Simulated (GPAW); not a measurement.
## How the smearing moves the magnetism of 1 ML Cr on Cu(111), fcc site, 1 substrate layers

Two starts of 1 ML Cr on Cu(111), fcc site, 1 substrate layers are run at each rung of the smearing. Which rung is enough?

Program: GPAW 26.7.0. Level of theory: PBE; plane waves with GPAW's PAW setups, scalar-relativistic. Results are calculated unless marked as measured.

This is a report of a sequence of runs, with most program output left out.

## 1. Starting point

The cell holds 2 atoms: 1 Cu and 1 Cr. Its edges and angles: a = 2.556 Å, b = 2.556 Å, c = 16.089 Å, α = 90.0°, β = 90.0°, γ = 120.0°. pseudomorphic film on the substrate's lattice, hard-sphere layer spacings, unrelaxed, 14 A of vacuum. Vacuum lies along c.

Structure file:

```
Cu Cr
1.0
     2.55619    0.00000    0.00000
    -1.27810    2.21373    0.00000
     0.00000    0.00000   16.08945
Cu Cr
1 1
Direct
  0.00000 0.00000 0.43507
  0.66667 0.33333 0.56493
```

## 2. Rung 1 (width 0.4 eV), start ferro +

A wide smearing converges easily but acts like a high temperature on the moments; each rung narrows it.

The input, order1.py:

```python
import json
import numpy as np
from ase import Atoms
from ase.parallel import paropen, parprint
from gpaw import GPAW

atoms = Atoms(['Cu', 'Cr'],
    cell=[[2.556191, 0.0, 0.0],
         [-1.278096, 2.213726, 0.0],
         [0.0, 0.0, 16.089453]],
    scaled_positions=[[0.0, 0.0, 0.435068],
         [0.666667, 0.333333, 0.564932]],
    pbc=True,
    magmoms=[0.0, 2.5])
atoms.calc = GPAW(mode={'name': 'pw', 'ecut': 550},
    xc='PBE',
    kpts={'size': (12, 12, 1), 'gamma': True},
    occupations={'name': 'fermi-dirac', 'width': 0.4},
    convergence={'density': 1e-05, 'energy': 1e-05},
    maxiter=200,
    mixer={'name': 'pulay', 'beta': 0.1, 'nmaxold': 8, 'weight': 50},
    symmetry={'tolerance': 1e-4},
    txt='order1.txt')
e = atoms.get_potential_energy(force_consistent=True)
res = {'free_energy': e, 'energy_sigma0': atoms.get_potential_energy(), 'fermi_energy': atoms.calc.get_fermi_level()}
res['moments'] = atoms.get_magnetic_moments().tolist()
res['total'] = atoms.get_magnetic_moment()
parprint('site moments (muB):', np.round(res['moments'], 3))
parprint(f"total moment: {res['total']:.3f} muB")
parprint(f'free energy: {e:.6f} eV')
atoms.calc.write('order1.gpw')
with paropen('results.json', 'w') as f:
    json.dump(res, f)
```

Command:

```sh
OMP_NUM_THREADS=1 python3 order1.py > order1.log
```

It took 59 s on 1 MPI rank of Intel Xeon Platinum 8488C (Sapphire Rapids), shared host; peak memory 0.2 GiB.

This step gave:

```yaml
final_state: non-magnetic
```

After 43 cycles the seed has died away: no moment is left.

## 3. Rung 1 (width 0.4 eV), start antiferro q=(0,1/2,0) +-

The second start gives the energy difference between the two end states, the quantity that is followed up the ladder. Its q is in fractions of the reciprocal vectors of the first run's cell.

order2.py is the script of step 2 with these lines changed:

```diff
@@ -6,13 +6,15 @@
 
-atoms = Atoms(['Cu', 'Cr'],
+atoms = Atoms(['Cu', 'Cu', 'Cr', 'Cr'],
     cell=[[2.556191, 0.0, 0.0],
-         [-1.278096, 2.213726, 0.0],
+         [-2.556192, 4.427452, 0.0],
          [0.0, 0.0, 16.089453]],
     scaled_positions=[[0.0, 0.0, 0.435068],
-         [0.666667, 0.333333, 0.564932]],
+         [0.0, 0.5, 0.435068],
+         [0.666667, 0.1666665, 0.564932],
+         [0.666667, 0.6666665, 0.564932]],
     pbc=True,
-    magmoms=[0.0, 2.5])
+    magmoms=[0.0, 0.0, 2.5, -2.5])
 atoms.calc = GPAW(mode={'name': 'pw', 'ecut': 550},
     xc='PBE',
-    kpts={'size': (12, 12, 1), 'gamma': True},
+    kpts={'size': (12, 6, 1), 'gamma': True},
     occupations={'name': 'fermi-dirac', 'width': 0.4},
@@ -22,3 +24,3 @@
     symmetry={'tolerance': 1e-4},
-    txt='order1.txt')
+    txt='order2.txt')
 e = atoms.get_potential_energy(force_consistent=True)
@@ -30,3 +32,3 @@
 parprint(f'free energy: {e:.6f} eV')
-atoms.calc.write('order1.gpw')
+atoms.calc.write('order2.gpw')
 with paropen('results.json', 'w') as f:
```

Command:

```sh
OMP_NUM_THREADS=1 python3 order2.py > order2.log
```

Wall time 5.9 min (1 MPI rank); peak memory 0.43 GiB.

Spin moment in the augmentation sphere by atom:

```
atom  spin moment in the augmentation sphere (μB)
 Cu1                                         0.01
 Cu2                                        -0.01
 Cr3                                         1.90
 Cr4                                        -1.90
```

This step gave:

```
magnetization : 0 μB
final state   : antiferromagnetic
```

This start lies -60.4 meV a seeded atom from the first; its largest moment is 1.90 μB.

## 4. Rung 2 (width 0.2 eV), start ferro +

order1.py is the script of step 2 with these lines changed:

```diff
@@ -17,3 +17,3 @@
     kpts={'size': (12, 12, 1), 'gamma': True},
-    occupations={'name': 'fermi-dirac', 'width': 0.4},
+    occupations={'name': 'fermi-dirac', 'width': 0.2},
     convergence={'density': 1e-05, 'energy': 1e-05},
```

Command:

```sh
OMP_NUM_THREADS=1 python3 order1.py > order1.log
```

Elapsed: 79 s, on 1 MPI rank; peak memory 0.2 GiB.

Numbers from this step:

```
final state : non-magnetic
```

After 55 cycles the seed has died away: no moment is left.

## 5. Rung 2 (width 0.2 eV), start antiferro q=(0,1/2,0) +-

order2.py is the script of step 3 with these lines changed:

```diff
@@ -19,3 +19,3 @@
     kpts={'size': (12, 6, 1), 'gamma': True},
-    occupations={'name': 'fermi-dirac', 'width': 0.4},
+    occupations={'name': 'fermi-dirac', 'width': 0.2},
     convergence={'density': 1e-05, 'energy': 1e-05},
```

Command:

```sh
OMP_NUM_THREADS=1 python3 order2.py > order2.log
```

It took 5.6 min on 1 MPI rank; peak memory 0.43 GiB.

Read from the output:

- magnetization: 0 μB
- final state: antiferromagnetic
- largest moment: 2.468 μB

This start lies -200.4 meV a seeded atom from the first, a change of -140.0 meV since rung 1; its largest moment is 2.47 μB.

## 6. Rung 3 (width 0.1 eV), start ferro +

order1.py is the script of step 4 with these lines changed:

```diff
@@ -17,3 +17,3 @@
     kpts={'size': (12, 12, 1), 'gamma': True},
-    occupations={'name': 'fermi-dirac', 'width': 0.2},
+    occupations={'name': 'fermi-dirac', 'width': 0.1},
     convergence={'density': 1e-05, 'energy': 1e-05},
```

Command:

```sh
OMP_NUM_THREADS=1 python3 order1.py > order1.log
```

It took 68 s on 1 MPI rank; peak memory 0.2 GiB.

Numbers from this step:

| Property | Result |
| --- | --- |
| final state | non-magnetic |

After 48 cycles the seed has died away: no moment is left.

## 7. Rung 3 (width 0.1 eV), start antiferro q=(0,1/2,0) +-

order2.py is the script of step 5 with these lines changed:

```diff
@@ -19,3 +19,3 @@
     kpts={'size': (12, 6, 1), 'gamma': True},
-    occupations={'name': 'fermi-dirac', 'width': 0.2},
+    occupations={'name': 'fermi-dirac', 'width': 0.1},
     convergence={'density': 1e-05, 'energy': 1e-05},
```

Command:

```sh
OMP_NUM_THREADS=1 python3 order2.py > order2.log
```

It took 5.9 min on 1 MPI rank; peak memory 0.43 GiB.

This step gave:

```
magnetization  : 0 μB
final state    : antiferromagnetic
largest moment : 2.585 μB
```

This start lies -244.4 meV a seeded atom from the first, a change of -44.0 meV since rung 2; its largest moment is 2.59 μB.

## 8. Rung 4 (width 0.05 eV), start ferro +

order1.py is the script of step 6 with these lines changed:

```diff
@@ -17,3 +17,3 @@
     kpts={'size': (12, 12, 1), 'gamma': True},
-    occupations={'name': 'fermi-dirac', 'width': 0.1},
+    occupations={'name': 'fermi-dirac', 'width': 0.05},
     convergence={'density': 1e-05, 'energy': 1e-05},
```

Command:

```sh
OMP_NUM_THREADS=1 python3 order1.py > order1.log
```

Run time: 4.8 min. Hardware: 1 MPI rank; peak memory 0.21 GiB.

The run stopped without converging, so none of its numbers is a property of the system.

A smaller mixing step or another start is the usual next try.

## 9. Rung 4 (width 0.05 eV), start antiferro q=(0,1/2,0) +-

order2.py is the script of step 7 with these lines changed:

```diff
@@ -19,3 +19,3 @@
     kpts={'size': (12, 6, 1), 'gamma': True},
-    occupations={'name': 'fermi-dirac', 'width': 0.1},
+    occupations={'name': 'fermi-dirac', 'width': 0.05},
     convergence={'density': 1e-05, 'energy': 1e-05},
```

Command:

```sh
OMP_NUM_THREADS=1 python3 order2.py > order2.log
```

It took 5.8 min on 1 MPI rank; peak memory 0.42 GiB.

Read from the output:

```
magnetization  : 0 μB
final state    : antiferromagnetic
largest moment : 2.610 μB
```

The largest moment moves by +0.02 μB from rung 3, at 0.98 times its CPU time.

## 10. Rung 5 (width 0.02 eV), start ferro +

order1.py is the script of step 8 with these lines changed:

```diff
@@ -17,3 +17,3 @@
     kpts={'size': (12, 12, 1), 'gamma': True},
-    occupations={'name': 'fermi-dirac', 'width': 0.05},
+    occupations={'name': 'fermi-dirac', 'width': 0.02},
     convergence={'density': 1e-05, 'energy': 1e-05},
```

Command:

```sh
OMP_NUM_THREADS=1 python3 order1.py > order1.log
```

Elapsed: 4.6 min, on 1 MPI rank; peak memory 0.21 GiB.

A smaller mixing step or another start is the usual next try.

## 11. Rung 5 (width 0.02 eV), start antiferro q=(0,1/2,0) +-

order2.py is the script of step 9 with these lines changed:

```diff
@@ -19,3 +19,3 @@
     kpts={'size': (12, 6, 1), 'gamma': True},
-    occupations={'name': 'fermi-dirac', 'width': 0.05},
+    occupations={'name': 'fermi-dirac', 'width': 0.02},
     convergence={'density': 1e-05, 'energy': 1e-05},
```

Command:

```sh
OMP_NUM_THREADS=1 python3 order2.py > order2.log
```

Run time: 5.9 min. Hardware: 1 MPI rank; peak memory 0.43 GiB.

Numbers from this step:

```
magnetization  : 0 μB
final state    : antiferromagnetic
largest moment : 2.616 μB
```

The largest moment moves by +0.01 μB from rung 4, at 1.0 times its CPU time.

## 12. Another try

An input with a fault is tried, to see how the program answers.

The input, run.py:

```python
import json
import numpy as np
from ase import Atoms
from ase.parallel import paropen, parprint
from gpaw import GPAW

atoms = Atoms(['Cu', 'Cr'],
    cell=[[2.556191, 0.0, 0.0],
         [-1.278096, 2.213726, 0.0],
         [0.0, 0.0, 16.089453]],
    scaled_positions=[[0.0, 0.0, 0.435068],
         [0.666667, 0.333333, 0.564932]],
    pbc=True,
    magmoms=[0.0, 2.5])
atoms.calc = GPAW(mode={'name': 'pw', 'ecut': 550},
    xc='PBE',
    kpts={'size': (12, 12, 1), 'gamma': True},
    occupations={'name': 'fermi-dirac', 'width': 0.1},
    convergence={'density': 1e-05, 'energy': 1e-05},
    setups={0: ':g,5.0'},
    maxiter=60,
    mixer={'name': 'pulay', 'beta': 0.1, 'nmaxold': 8, 'weight': 50},
    symmetry={'tolerance': 1e-4},
    txt='run.txt')
e = atoms.get_potential_energy(force_consistent=True)
res = {'free_energy': e, 'energy_sigma0': atoms.get_potential_energy(), 'fermi_energy': atoms.calc.get_fermi_level()}
res['moments'] = atoms.get_magnetic_moments().tolist()
res['total'] = atoms.get_magnetic_moment()
parprint('site moments (muB):', np.round(res['moments'], 3))
parprint(f"total moment: {res['total']:.3f} muB")
parprint(f'free energy: {e:.6f} eV')
atoms.calc.write('run.gpw')
with paropen('results.json', 'w') as f:
    json.dump(res, f)
```

Command:

```sh
OMP_NUM_THREADS=1 python3 run.py > run.log
```

The job ended after 2.5 s (1 MPI rank; peak memory 0.15 GiB).

The program refused the input before any cycle.

The program's message: “RuntimeError: Setup has 0 radial partial waves with angular momentum quantum number -1. Must be 1 or 2 for DFT+U.”

The fault put into the input: a U on a shell that the setup lacks.

A U can act only on a shell that has projectors in the setup.

## 13. The rungs together

Ladder, by row:

```
rung  smearing (eV)  state from the first start  state from the second start  second less first (meV a seeded atom)  moment, first (μB)  moment, second (μB)  CPU time (s)
   1            0.4                non-magnetic            antiferromagnetic                                 -60.43             2.79e-4                1.898         413.4
   2            0.2                non-magnetic            antiferromagnetic                                 -200.4             3.01e-4                2.468         415.4
   3            0.1                non-magnetic            antiferromagnetic                                 -244.4             5.92e-5                2.585         419.7
```

## 14. Results

```json
{
  "range of the moment in the table, second start": "1.90 to 2.59 μB",
  "range of CPU time": "6.9 min to 7 min",
  "range of the energy difference": "-244 to -60.4 meV a seeded atom"
}
```

In words: Only the last rung can serve as the reference, and the rung before it is still 44 meV away, so convergence is not shown. The second start ends lower on every rung of the table; whether functional and cell give the true order is another question. The mesh stays the same, and a narrow smearing needs a finer one, so the last rung is no sure reference. Rungs 4 and 5 gave no pair of finished runs and are missing from the table.

[Logs and program files are shortened in this print: banners, set-up blocks, solver, clock and traceback lines can be left out without a mark of their own.]

[Logs are printed without paths, hosts, clocks, repeated set-up lines and the standing remarks that a program may print on its own settings, such as how far it seeks lower states.]

[Hosts, paths, dates, database ids (printed as entryN), source tags and the programs' standing remarks are cut or masked in the printed files.]

[Where a cell is said to come from a database of computed structures, the database is the Materials Project.]
